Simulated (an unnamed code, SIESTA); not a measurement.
# Time per self-consistency step and memory for a 268-atom cell of 87SiO₂-4Na₂O-4ZnO-4SrO glass, from two smaller cells

A glass has no repeating unit, so a model of it improves with the size of the cell. In this composition the smallest cell, Na₂SrZnSi₂₀O₄₃, holds a single strontium and a single zinc atom, too few to show the variety of their surroundings. Before a larger cell is started, its time and memory should be known. We estimate both from two smaller runs, and ask at what size the cubic part of the work takes over.

## Two laws for the time

In a Kohn-Sham calculation with local basis functions, each function overlaps only its neighbours. At fixed density the number of neighbours is constant, so matrix elements and grid work grow in proportion to the number of atoms N. Diagonalising a matrix for n functions takes a number of operations proportional to n³, and n is proportional to N at fixed composition. Neglecting fixed costs and intermediate powers, we have

t = aN + cN³

The local exponent is the logarithmic slope of this law:

d ln t / d ln N = (aN + 3cN³) / (aN + cN³)

It rises from one in small cells to three in large ones, and equals two where the terms are equal, at

N× = √(a/c)

Two timings fix both coefficients, since t/N = a + cN² is a straight line in N². The same two timings can instead fix a single power law, t ∝ N^p, which assumes that the exponent stays constant.

## Two laws for the memory

Sparse matrices and grids take memory proportional to N. A dense real matrix takes 8n² bytes. Two memory peaks fix a constant and one growing term, so we try the linear and the quadratic term in turn.

## The three cells

| quantity | symbol | value | unit | origin |
| --- | --- | --- | --- | --- |
| method | method | SIESTA, double zeta with polarisation | – | setting of the run |
| hardware of all runs | host | Arm Neoverse V1, 4 processes, 4 threads in all, host possibly shared | – | computed [1] |
| self-consistency steps, cells 1 to 3 | N_it | 13; 13; 13 | – | computed [1] |
| atoms in cell 1 | N_1 | 67 | – | from the cell |
| wall time per step (whole run over steps), cell 1 | t_1 | 3.90 | s | computed [1] |
| peak memory, cell 1 | M_1 | 1.77 | GiB | computed [1] |
| basis functions, cell 1 | n_1 | 865 | – | computed [1] |
| atoms in cell 2 | N_2 | 134 | – | from the cell |
| wall time per step (whole run over steps), cell 2 | t_2 | 8.47 | s | computed [1] |
| peak memory, cell 2 | M_2 | 2.70 | GiB | computed [1] |
| basis functions, cell 2 | n_2 | 1730 | – | computed [1] |
| atoms in cell 3 | N_3 | 268 | – | from the cell |

[1] Computed: SIESTA 5.4.2, Kohn-Sham DFT, PBE, PseudoDojo 0.4.1 norm-conserving pseudopotentials (converted to PSML), numerical atomic orbitals (DZP), diagonalisation.

All three cells have the same composition, k mesh (1×1×1) and number of steps, so the atom count is a fair measure of size. The largest force on an atom is 11 to 14 eV/Å in the three runs. The structures are therefore far from relaxed. Cells 2 and 3 are also repeats of cell 1, along one and two axes, with only slight differences between the copies. They serve to time a step at a given size; a glass model with more varied surroundings would need a larger cell built independently.

## Time per step

The exponent between cells 1 and 2 is

p = ln(t₂/t₁) / ln(N₂/N₁) = ln(8.47 s / 3.90 s) / ln(134/67) = 0.7756 / 0.6931 = 1.12

Carried on unchanged to cell 3, it gives

t₃⁽ᵖ⁾ = t₂ (N₃/N₂)^p = 8.47 s × (268/134)^1.12 = 18.4 s

For the two-term law, the difference of the times per atom gives the cubic coefficient:

c = (t₂/N₂ − t₁/N₁) / (N₂² − N₁²)

c = (0.06321 s − 0.05821 s) / 13467 = 3.71×10⁻⁷ s

The linear coefficient follows:

a = t₁/N₁ − cN₁² = 3.90 s / 67 − 3.71×10⁻⁷ s × 67² = 0.0565 s

Hence

t₃⁽²⁾ = aN₃ + cN₃³ = 0.0565 s × 268 + 3.71×10⁻⁷ s × 268³ = 22.3 s

N× = √(0.0565 s / 3.71×10⁻⁷ s) = 390 atoms

## Memory

With a quadratic term,

M₃⁽²⁾ = M₂ + (M₂ − M₁)(N₃² − N₂²)/(N₂² − N₁²)

M₃⁽²⁾ = 2.70 GiB + 0.93 GiB × 53868/13467 = 6.4 GiB

With a linear term,

M₃⁽¹⁾ = M₂ + (M₂ − M₁)(N₃ − N₂)/(N₂ − N₁)

M₃⁽¹⁾ = 2.70 GiB + 0.93 GiB × 134/67 = 4.6 GiB

The size of a dense matrix helps to choose between them. The number of basis functions in cell 3 is

n₃ = n₂ + (n₂ − n₁)(N₃ − N₂)/(N₂ − N₁) = 1730 + 865 × 134/67 = 3460

and one dense matrix takes

M_dense = 8n₃² bytes = 8 × 3460² / 2²⁰ MiB = 91.3 MiB

The corresponding matrices of cells 2 and 1 are a quarter and a sixteenth of this, so one matrix grows by only about 17 MiB between them. More than fifty such matrices would be needed to explain the growth of 0.93 GiB. The linear law is therefore the better founded.

## Against the run of the third cell

| quantity | this estimate | held against | unit | estimate less reference |
| --- | --- | --- | --- | --- |
| basis functions, against the program's count | 3460 | 3460 (a) | – | 0 (+0.0 %) |
| time per step, power law, against the measured time of cell 3 | 18.4 | 21.7 (a) | s | −3.30 (−15.2 %) |
| time per step, two terms | 22.3 | 21.7 (a) | s | +0.60 (+2.8 %) |
| peak memory, quadratic | 6.4 | 4.9 (a) | GiB | +1.50 (+31 %) |
| peak memory, linear | 4.6 | 4.9 (a) | GiB | −0.30 (−6.1 %) |

(a) Full calculation, as in [1].

The references are the time, memory and basis count recorded in the actual SIESTA run of cell 3. The exact match of the basis functions is bookkeeping, since composition and basis are the same.

Times on a possibly shared host scatter by up to tens of per cent. Both time estimates agree with the recorded time within that scatter, and the comparison does not decide between the laws. The closeness of the two-term value should not be taken as its accuracy. For cells that double in size, the law reduces to t₃ = 10t₂ − 16t₁, so an error of ten per cent in t₂ alone would shift the prediction by about 8 s.

The crossover is less certain still. Had t₂ been 8 per cent shorter, c would have vanished and there would be no crossover at all; had it been 8 per cent longer, c would have doubled and N× would have fallen by about 30 per cent. The figure of 390 atoms says only that the cubic part probably takes over somewhat above the size of cell 3, where it makes up about a third of the fitted time.

For memory, the linear law comes out 0.3 GiB low, and dense matrices act in that direction. Their sizes in the three cells stand as 1 : 4 : 16, while a straight line through the first two reaches only 10 at the third. It misses three eighths of the dense part. About ten dense matrices would account for the shortfall; that the program holds so many is a conjecture.

## The next calculation

The next step is to time the diagonalisation separately, in repeated runs on an unshared host. The present times include set-up and forces, spread over only 13 steps. Removing them would lower the time per step and, if these costs are fixed or grow in proportion to N, would also lower N×.

A cell of twice the size of cell 3 would then separate the laws. The power law predicts about 40 s per step there and the two-term law about 90 s, a gap wider than the usual scatter of the host.
